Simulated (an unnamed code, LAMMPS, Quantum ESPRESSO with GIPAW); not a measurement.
# From local structure to NMR parameters in Si10S20

The model is a thiosilicate glass of 30 atoms, Si10S20, relaxed by DFT.

```xyz
30
Lattice="9.4449 -0.6149 -0.5112 -0.6149 8.6097 0.3853 -0.5112 0.3853 8.6402" Properties=species:S:1:pos:R:3 pbc="T T T"
Si    5.3009    1.3967    5.2168
Si    0.7433    3.1199    4.2986
Si    2.5334    8.4809    8.0499
Si    8.4071    2.3455    6.6742
Si    3.9509    4.5048    4.2922
Si    7.8808    4.8726    2.1236
Si   -0.6426    6.5392    8.0269
Si    6.4020    6.7760    5.1582
Si    4.4531    5.1949    0.9250
Si    2.0937    2.2097    1.0230
S     3.9067    6.0179    2.7812
S     4.9599    2.7858    3.5576
S     6.3367    4.1788    0.7668
S     2.9422    3.9198    0.0036
S     1.7988    1.7103    3.0905
S    -0.9773    4.9966    6.5505
S     8.2360    2.9857    3.0619
S     0.0978    1.7407    5.8327
S     4.8415    7.0206   -0.1607
S     1.9870    4.6254    5.1414
S     1.1919    7.1189    7.1049
S     3.3231    1.1141    5.9230
S     6.1595   -0.0555    3.9021
S     5.0802    5.2936    5.9251
S     7.2808    7.3483    7.0597
S     9.6285    5.4735    0.9960
S    -0.5103    2.5077    9.1937
S     3.3255    0.4392    0.8888
S     7.7503    6.5749    3.4309
S     6.3163    1.9475    7.0006
```

Atoms are numbered through the whole cell, in this order.

| atom | surroundings | further | mean bond (Å) | bridge angle (°) |
| --- | --- | --- | --- | --- |
| Si1 | Q4 | next 4 Si | 2.143 | 114 |
| Si2 | Q4 | next 4 Si | 2.140 | 113 |
| Si3 | Q4 | next 4 Si | 2.134 | 117 |
| Si4 | Q4 | next 4 Si | 2.140 | 113 |
| Si5 | Q4 | next 4 Si | 2.136 | 109 |
| Si6 | Q4 | next 4 Si | 2.155 | 119 |
| Si7 | Q4 | next 4 Si | 2.143 | 115 |
| Si8 | Q4 | next 4 Si | 2.165 | 115 |
| Si9 | Q4 | next 4 Si | 2.147 | 115 |
| Si10 | Q4 | next 4 Si | 2.155 | 119 |
| S11 | bridging Si-S-Si | - | 2.121 | 110 |
| S12 | bridging Si-S-Si | - | 2.157 | 109 |
| S13 | bridging Si-S-Si | - | 2.158 | 115 |
| S14 | bridging Si-S-Si | - | 2.173 | 122 |
| S15 | bridging Si-S-Si | - | 2.141 | 117 |
| S16 | bridging Si-S-Si | - | 2.148 | 119 |
| S17 | bridging Si-S-Si | - | 2.137 | 120 |
| S18 | bridging Si-S-Si | - | 2.154 | 104 |
| S19 | bridging Si-S-Si | - | 2.148 | 112 |
| S20 | bridging Si-S-Si | - | 2.135 | 110 |
| S21 | bridging Si-S-Si | - | 2.133 | 122 |
| S22 | bridging Si-S-Si | - | 2.133 | 115 |
| S23 | bridging Si-S-Si | - | 2.148 | 118 |
| S24 | bridging Si-S-Si | - | 2.133 | 108 |
| S25 | bridging Si-S-Si | - | 2.152 | 107 |
| S26 | bridging Si-S-Si | - | 2.155 | 114 |
| S27 | bridging Si-S-Si | - | 2.136 | 116 |
| S28 | bridging Si-S-Si | - | 2.141 | 121 |
| S29 | bridging Si-S-Si | - | 2.175 | 126 |
| S30 | bridging Si-S-Si | - | 2.139 | 113 |

**Question.** What NMR parameters does DFT with PBE give for these sites (GIPAW shieldings, PAW field gradients)?

σ_iso holds no macroscopic shape term. C_Q is for 33S.

```csv
atom,σ_iso (ppm),span (ppm),C_Q (MHz),η_Q
Si1,315.4,109.3,-,-
Si2,320.7,73.7,-,-
Si3,322.2,51.8,-,-
Si4,319.8,46.4,-,-
Si5,315.0,77.6,-,-
Si6,309.9,57.0,-,-
Si7,311.2,90.5,-,-
Si8,304.9,103.0,-,-
Si9,310.2,40.5,-,-
Si10,307.9,98.1,-,-
S11,416.1,158.3,22.8,0.66
S12,428.7,106.7,24.9,0.75
S13,414.3,155.9,25.1,0.79
S14,413.6,99.7,26.0,0.94
S15,386.4,125.3,25.4,0.72
S16,439.6,114.9,24.6,0.77
S17,371.5,144.1,22.7,0.92
S18,376.5,124.2,24.1,0.78
S19,367.0,131.0,25.2,0.76
S20,433.8,100.2,24.1,0.75
S21,367.1,159.4,24.0,0.78
S22,420.9,146.5,22.9,0.86
S23,409.7,212.9,23.3,0.90
S24,416.4,183.9,24.0,0.76
S25,361.1,165.0,24.5,0.78
S26,438.6,154.4,23.8,0.90
S27,388.4,177.8,22.9,0.83
S28,376.1,231.0,23.6,0.85
S29,424.6,237.4,24.8,0.96
S30,433.8,224.0,23.4,0.68
```

Over the 10 sites of class Q4, σ_iso falls with the mean bond length, by 5.3 ppm for each 0.01 Å (correlation -0.87). The shares of structural units belong to this one small cell, cooled at 10 K/ps, and are not those of a real glass. The network was inherited from an oxide model and only relaxed after the swap, so homopolar bonds and edge-sharing tetrahedra are likely too rare. The k mesh (2×2×2, shifted) is coarse and was not converged for this cell.

Simulated data, not a measurement (program: the unnamed code and Quantum ESPRESSO with GIPAW).

Measured cost of this study's runs, whether or not they are used above (PBE, SiS2, 30 atoms, k-mesh 2×2×2), on shared hosts:

| program | run | cutoff | hardware | wall time |
| --- | --- | --- | --- | --- |
| unnamed code | SCF and fields at the nuclei | 420 eV | 4 threads of Arm Neoverse V1 | 18 s |

Each time is that of one step. Some steps read the files of earlier runs, which need not all be listed here.

[Logs are printed without paths, hosts, clocks, repeated set-up lines and the standing remarks that a program may print on its own settings, such as how far it seeks lower states.]

[Hosts, paths, dates, database ids (printed as entryN), source tags and the programs' standing remarks are cut or masked in the printed files.]

[Where a shifted k mesh is named, it is that of the shielding runs; field gradients and relaxations by the unnamed code can have run on the unshifted mesh.]

[This study's Quantum ESPRESSO runs used a patched development version (8.0dev).]
